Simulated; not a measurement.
# C(111) slab, H on the bottom face (144 atoms): cheaper and dearer calculations compared, part 2 of 3

One fixed geometry of C(111) slab, H on the bottom face (144 atoms) is solved on a ladder of settings. A setting counts as converged where the r.m.s. difference of forces stays under 1 % of the r.m.s. force.

Kohn-Sham DFT, PBE+D3(BJ), PAW (set soft_2), plane waves.

The cell: 128 C and 16 H. Beside vacuum, support functions can miss their usual error bounds without a warning. The main run has no spin polarisation.

So far. Step 3 (Functional PBEsol+D3(BJ)): Forces differ from the reference by 67 meV/Å r.m.s., 4.3 % of their size. Step 4 (Support functions medium): Forces differ from the reference by 2.5 meV/Å r.m.s., 0.16 % of their size, well within a tolerance of 1 %; the energy by -3.9 meV/atom.

### 5. Cutoff 250 eV

The basis is cut, and this run measures the price in accuracy. It goes from 420 to 250 eV.

This step: Kohn-Sham DFT, PBE+D3(BJ), PAW (set soft_2), plane waves.

File input.yaml:

```yaml
crystal:
  lattice:
    - [10.089, 0.0, 0.0]
    - [-5.0445, 8.73733, 0.0]
    - [0.0, 0.0, 17.78308]
  atoms:
    [... the 144 atom lines of step 2 ...]
kpoints:
  mp_grid: { grid: [2, 2, 1] }
hamiltonian:
  xc: pbe
  dispersion: d3bj
scf:
  occupations: { method: fermi_dirac, width: 0.025 }
output:
  forces: true
  populations: true
  dos:
    method: { smearing: { sigma: 0.15 } }
    de: 0.1
    projected:
      site_lists:
        C: [C]
        H: [H]
        hydrogen: [128, 129, 130, 131, 132, 133, 134, 135, 136, 137, 138, 139, 140, 141, 142, 143]
  eigenvalues: true
basis:
  ecutwfc: "250 eV"
```

On the command line:

```
$ dft run input.yaml --threads 4 --pin off --max-ram 8192MiB --backend cpu --events-out ev --progress --plain --runs-dir out
```

Numbers of over 12 decimals in the logs are rounded to 6 here.

What it wrote:

```text
Warning: basis.ecutwfc = 250 eV is below the records' recommended 420 eV, and the density's cutoff is lower with it unless basis.ecutrho_ratio is high enough to keep the records' density cutoff: compare with a run at a higher cutoff
[...]
Crystal: 144 atoms, lattice volume = 1567.595 Å³
Basis set: ecut = 250 eV, 14019 PW (Γ), exchange–correlation on 108×108×192 points (8 copies of the dense FFT grid, shifted against one another)
Bands: 408, of which v1, the nominal top of the filled ones, is band 264 counted from 1 (263 counted from 0)
Symmetry: 1 space group operations
[...]
k-points: 4
[...]
SCF iter   1: F=—  HF=-32288.000675 eV  |F-HF|=—  |Δ(HF+E_count)|=         —  Δρ=2.65e-2  dr2=3.05e1  ethr=1.77e-3  ⟨swp⟩=8.8  Hψ=9254  notcnv=0  defer=382
[...]
SCF iter  23: F=-32285.941578 eV  HF=-32285.941578 eV  |F-HF|=6.55e-8  |Δ(HF+E_count)|=   1.61e-7  Δρ=1.47e-6  dr2=6.78e-8  ethr=1.89e-11  ⟨swp⟩=25.0  Hψ=13835  notcnv=0
SCF 1 converged in 23 iterations: F = -32285.941578 eV  dr2 = 6.78e-8
[...]
SCF converged after 23 iterations
Free energy (F): -32285.941578 eV
[...]
Internal energy: -32285.713704 eV  (E = F + TS)
E sigma→0 (E₀):  -32285.827641 eV
Entropy (-TS):   -0.227874 eV (-1.582 meV/atom)
Fermi energy:    4.555812 eV
[...]
--- Forces (eV/Å), atoms counted from 1 ---
  atom   1  C     -1.08596116     0.30144968    -1.07460644
  atom   2  C      0.28072597    -0.71140859     3.66239849
  atom   3  C      1.18017446     0.39405224    -2.30390030
  atom   4  C     -0.66758021     0.88128039     0.58636724
  atom   5  C     -0.41575148    -1.83150293    -0.77863290
  atom   6  C     -0.83095269     1.91875517     2.35016045
  atom   7  C      0.54728967     0.51287024    -4.08897537
  atom   8  C      0.04149957    -2.29207946     3.95704671
  atom   9  C     -0.53042626    -0.65591891    -2.26335982
  atom  10  C     -0.09930655     0.07078154    -0.56757415
  atom  11  C      0.18953490     0.53195278     0.15136950
  atom  12  C      2.35769581     0.39704489     2.53225443
  atom  13  C     -0.22037510    -1.12794824     0.82625502
  atom  14  C     -0.64009294    -0.07277842    -1.58548221
[...]
atom 143  H      0.00763610     0.06676824    -0.86271909
  atom 144  H     -0.09470299    -0.08975746    -0.88206091
  max |Σ_I F_I| component: 5.16e-4 eV/Å
--- Band table (eV) ---
[...]
--- Löwdin populations: 144 sites ---
  site symbol       q [e]
     0      C      3.9640
     1      C      4.1523
     2      C      3.9806
[...]
143      H      0.8315
  spilling = 0.005308 (of n_electrons = 528.000000)
```

Elapsed: 1.7 min, on 4 threads of Arm Neoverse V2, shared host; peak memory 5.6 GiB.

The program notes that the cutoff lies under the one recommended for these potentials.

Forces differ from the reference by 145 meV/Å r.m.s., 9.4 % of their size, far over a tolerance of 1 %; the energy by +378 meV/atom. The setting is coarser than the default on purpose.

### 6. Support functions low

The cell is solved in localised support functions.

This step: Kohn-Sham DFT, PBE+D3(BJ), PAW (set soft_2), localised support functions (low).

input.yaml, the sections that differ from step 5:

```yaml
scf:
  occupations: { method: fermi_dirac, width: 0.025 }
  eigensolver: { kind: { support_functions: { accuracy: low } } }
  mixing: { beta: 0.4 }
  max_iter: 150
output:
  forces: true
  eigenvalues: true
# crystal, kpoints, hamiltonian: as in step 5
# basis: removed
```

What it wrote:

```text
[...]
Crystal: 144 atoms, lattice volume = 1567.595 Å³
Basis set: ecut = 420 eV, 30671 PW (Γ), exchange–correlation on 144×144×240 points (8 copies of the dense FFT grid, shifted against one another)
Bands: 317, of which v1, the nominal top of the filled ones, is band 264 counted from 1 (263 counted from 0)
Symmetry: 1 space group operations
k-points: 4
[...]
SCF iter   1: F=—  HF=-32354.186072 eV  |F-HF|=—  |Δ(HF+E_count)|=         —  Δρ=8.83e-2  dr2=1.07e2  ethr=1.00e-1
[...]
SCF iter  17: F=—  HF=-32340.854041 eV  |F-HF|=—  |Δ(HF+E_count)|=   5.43e-4  Δρ=5.50e-5  dr2=6.70e-5  ethr=3.41e-8  κ⁻¹=2.3e-5(r=7)
SCF iter  18: F=-32340.854498 eV  HF=-32340.854498 eV  |F-HF|=3.42e-7  |Δ(HF+E_count)|=   4.57e-4  Δρ=3.27e-5  dr2=2.54e-5  ethr=1.27e-8
SCF 1 converged in 18 iterations: F = -32340.864459 eV  dr2 = 2.54e-5
[...]
SCF converged after 18 iterations
[...]
Free energy (F): -32340.864459 eV
[...]
Internal energy: -32340.634914 eV  (E = F + TS)
E sigma→0 (E₀):  -32340.749687 eV
Entropy (-TS):   -0.229545 eV (-1.594 meV/atom)
Fermi energy:    4.508607 eV
[...]
Σ components = -32340.864459   (vs F -32340.864459, Δ=0.00e0)
--- Forces (eV/Å), atoms counted from 1 ---
  atom   1  C     -0.96823961     0.16439561    -1.01959431
  atom   2  C      0.18313764    -0.62540990     3.94624865
  atom   3  C      1.11436999     0.28731062    -2.13936885
  atom   4  C     -0.56427897     0.91400447     0.55730203
[...]
atom 144  H     -0.10637853    -0.09641212    -0.69193950
  max |Σ_I F_I| component: 4.20e-3 eV/Å
--- Band table (eV) ---
[...]
```

Elapsed: 3.1 min, on 4 threads; peak memory 3.7 GiB; 12 min of CPU time.

Keys that differ from the reference: support_functions.accuracy = "low", scf.max_iter = 150 and scf.mixing.beta = 0.4.

Forces differ from the reference by 2.6 meV/Å r.m.s., 0.17 % of their size, well within a tolerance of 1 %; the energy by -3.9 meV/atom.

### 7. RPW86 exchange with PBE correlation+rVV10

The model changes to rPW86 exchange with PBE correlation+rVV10: the semilocal functional is swapped along with the treatment of dispersion, so the differences belong to both.

This step: Kohn-Sham DFT, rPW86 exchange with PBE correlation+rVV10, PAW (set soft_2), plane waves.

input.yaml, the sections that differ from step 6:

```yaml
hamiltonian:
  xc: { exchange: rpw86, correlation: pbe }
  dispersion: rvv10
scf:
  occupations: { method: fermi_dirac, width: 0.025 }
output:
  forces: true
  populations: true
  dos:
    method: { smearing: { sigma: 0.15 } }
    de: 0.1
    projected:
      site_lists:
        C: [C]
        H: [H]
        hydrogen: [128, 129, 130, 131, 132, 133, 134, 135, 136, 137, 138, 139, 140, 141, 142, 143]
  eigenvalues: true
# crystal, kpoints: as in step 6
```

What it wrote:

```text
[...]
Crystal: 144 atoms, lattice volume = 1567.595 Å³
Basis set: ecut = 420 eV, 30671 PW (Γ), exchange–correlation on 160×160×270 points (8 copies of the dense FFT grid, shifted against one another)
Bands: 408, of which v1, the nominal top of the filled ones, is band 264 counted from 1 (263 counted from 0)
Symmetry: 1 space group operations
[...]
k-points: 4
[... 3 lines on functional and potentials left out ...]
rVV10 density: all electrons in the spheres
[...]
SCF iter   1: F=—  HF=-32719.633460 eV  |F-HF|=—  |Δ(HF+E_count)|=         —  Δρ=2.07e-2  dr2=2.98e1  ethr=1.77e-3  ⟨swp⟩=8.0  Hψ=9194  notcnv=0  defer=382
[...]
SCF iter  23: F=—  HF=-32717.041444 eV  |F-HF|=—  |Δ(HF+E_count)|=   8.83e-8  Δρ=1.74e-6  dr2=1.66e-7  ethr=7.71e-11  ⟨swp⟩=2.0  Hψ=1157  notcnv=0  defer=525
SCF iter  24: F=-32717.041444 eV  HF=-32717.041444 eV  |F-HF|=3.34e-8  |Δ(HF+E_count)|=   1.88e-9  Δρ=1.14e-6  dr2=4.74e-8  ethr=1.89e-11  ⟨swp⟩=27.8  Hψ=14169  notcnv=0
SCF 1 converged in 24 iterations: F = -32717.041444 eV  dr2 = 4.74e-8
[...]
SCF converged after 24 iterations
Free energy (F): -32717.041444 eV
[...]
Internal energy: -32716.785029 eV  (E = F + TS)
E sigma→0 (E₀):  -32716.913237 eV
Entropy (-TS):   -0.256415 eV (-1.781 meV/atom)
Fermi energy:    4.366274 eV
[...]
Σ components = -32717.041444   (vs F -32717.041444, Δ=0.00e0)
--- Forces (eV/Å), atoms counted from 1 ---
  atom   1  C     -0.97489752     0.14749750    -1.12262440
  atom   2  C      0.17622745    -0.62933130     3.75319272
  atom   3  C      1.11914292     0.28216378    -2.14547737
  atom   4  C     -0.56172472     0.93539687     0.55764419
[...]
atom 144  H     -0.11153961    -0.09803490    -0.74493094
  max |Σ_I F_I| component: 2.08e-4 eV/Å
--- Band table (eV) ---
[...]
--- Löwdin populations: 144 sites ---
  site symbol       q [e]
     0      C      3.9624
     1      C      4.1450
     2      C      3.9795
[...]
143      H      0.8386
  spilling = 0.005579 (of n_electrons = 528.000000)
```

Wall time 3.5 min (4 threads); peak memory 5.5 GiB.

Keys that differ from the reference: hamiltonian.dispersion = "rvv10", hamiltonian.xc removed, hamiltonian.xc.correlation = "pbe" and hamiltonian.xc.exchange = "rpw86".

Forces differ from the reference by 75 meV/Å r.m.s., 4.9 % of their size.

### 8. Γ point alone

Γ alone is the cheapest sampling; it is sound only if the cell is large enough.

This step: Kohn-Sham DFT, PBE+D3(BJ), PAW (set soft_2), plane waves.

Edit input.yaml of step 7 so:

```diff
@@ -8,6 +8,6 @@
 kpoints:
-  mp_grid: { grid: [2, 2, 1] }
+  mp_grid: { grid: [1, 1, 1] }
 hamiltonian:
-  xc: { exchange: rpw86, correlation: pbe }
-  dispersion: rvv10
+  xc: pbe
+  dispersion: d3bj
 scf:
```

What it wrote:

```text
[...]
Crystal: 144 atoms, lattice volume = 1567.595 Å³
Basis set: ecut = 420 eV, 30671 PW (Γ), exchange–correlation on 144×144×240 points (8 copies of the dense FFT grid, shifted against one another)
Bands: 408, of which v1, the nominal top of the filled ones, is band 264 counted from 1 (263 counted from 0)
Symmetry: 1 space group operations
[...]
k-points: 1
[...]
SCF iter   1: F=—  HF=-32338.566634 eV  |F-HF|=—  |Δ(HF+E_count)|=         —  Δρ=2.58e-2  dr2=8.03e1  ethr=1.77e-3  ⟨swp⟩=8.0  Hψ=2268  notcnv=0  defer=96
[...]
SCF iter  25: F=-32335.632510 eV  HF=-32335.632510 eV  |F-HF|=5.30e-8  |Δ(HF+E_count)|=  1.02e-10  Δρ=1.95e-6  dr2=9.61e-8  ethr=1.89e-11  ⟨swp⟩=25.0  Hψ=3452  notcnv=0
SCF 1 converged in 25 iterations: F = -32335.632510 eV  dr2 = 9.61e-8
[...]
SCF converged after 25 iterations
Free energy (F): -32335.632510 eV
[...]
Internal energy: -32335.350705 eV  (E = F + TS)
E sigma→0 (E₀):  -32335.491608 eV
Entropy (-TS):   -0.281806 eV (-1.957 meV/atom)
Fermi energy:    4.431219 eV
[...]
--- Forces (eV/Å), atoms counted from 1 ---
  atom   1  C     -0.96089305     0.16617089    -1.06991741
  atom   2  C      0.17814049    -0.63830097     4.02563213
  atom   3  C      1.13244596     0.27737954    -2.19227867
  atom   4  C     -0.57890558     0.92165072     0.63438628
  atom   5  C     -0.28815302    -1.51502085    -0.96138918
  atom   6  C     -0.76251921     1.71862673     2.07092593
  atom   7  C      0.46081036     0.38226025    -4.40842232
  atom   8  C     -0.06245746    -2.02664729     4.02547566
  atom   9  C     -0.60458471    -0.54644644    -2.10831367
  atom  10  C     -0.08971537     0.10805102    -0.20618215
  atom  11  C      0.23137125     0.53440264    -0.12248666
  atom  12  C      2.22396523     0.38697553     2.33462925
  atom  13  C     -0.22571258    -1.14602598     0.56797512
  atom  14  C     -0.61290027    -0.06193997    -1.48886802
[...]
atom 143  H      0.00767403     0.06916169    -0.68524352
  atom 144  H     -0.10650702    -0.09527837    -0.69700660
  max |Σ_I F_I| component: 1.93e-4 eV/Å
--- Band table (eV) ---
[...]
--- Löwdin populations: 144 sites ---
  site symbol       q [e]
     0      C      3.9641
     1      C      4.1522
     2      C      3.9823
[...]
143      H      0.8320
  spilling = 0.005192 (of n_electrons = 528.000000)
```

Wall time 38 s (4 threads); peak memory 2 GiB; 2.5 min of CPU time.

Forces differ from the reference by 58 meV/Å r.m.s., 3.7 % of their size, over a tolerance of 1 %; the energy by +32 meV/atom. The setting is coarser than the default on purpose.

### 9. What each setting buys

Each row is set against the plane-wave reference (Kohn-Sham DFT, PBE+D3(BJ), PAW (set soft_2), plane waves; r.m.s. force component 1.54 eV/Å). Energies are set beside the reference only for runs with its functional, potentials and electron count. Times are for 4 threads of Arm Neoverse V2, shared host. The reference's time includes the DOS and grids, which some other runs skip.

```
                                      run  Δ force, r.m.s. (meV/Å)  share of r.m.s. force (%)  Δ energy (meV/atom)  cycles     time  host memory (GiB)
                                reference                        -                          -                    -      23  3.1 min                6.5
                 functional PBEsol+D3(BJ)                     66.6                       4.34                    -      23    3 min                6.5
                 support functions medium                     2.50                      0.163                -3.86      21  3.5 min                3.7
                            cutoff 250 eV                      145                       9.42                  378      23  1.7 min                5.6
                    support functions low                     2.57                      0.167                -3.86      18  3.1 min                3.7
rPW86 exchange with PBE correlation+rVV10                     75.4                       4.91                    -      24  3.5 min                5.5
                            Γ point alone                     57.5                       3.75                 32.5      25     38 s                2.0
```

(Part 2 of 3 ends here.)

[Logs are printed without paths, hosts, clocks, repeated set-up lines and the standing remarks that a program may print on its own settings, such as how far it seeks lower states.]

[Hosts, paths, dates, database ids (printed as entryN), source tags and the programs' standing remarks are cut or masked in the printed files.]
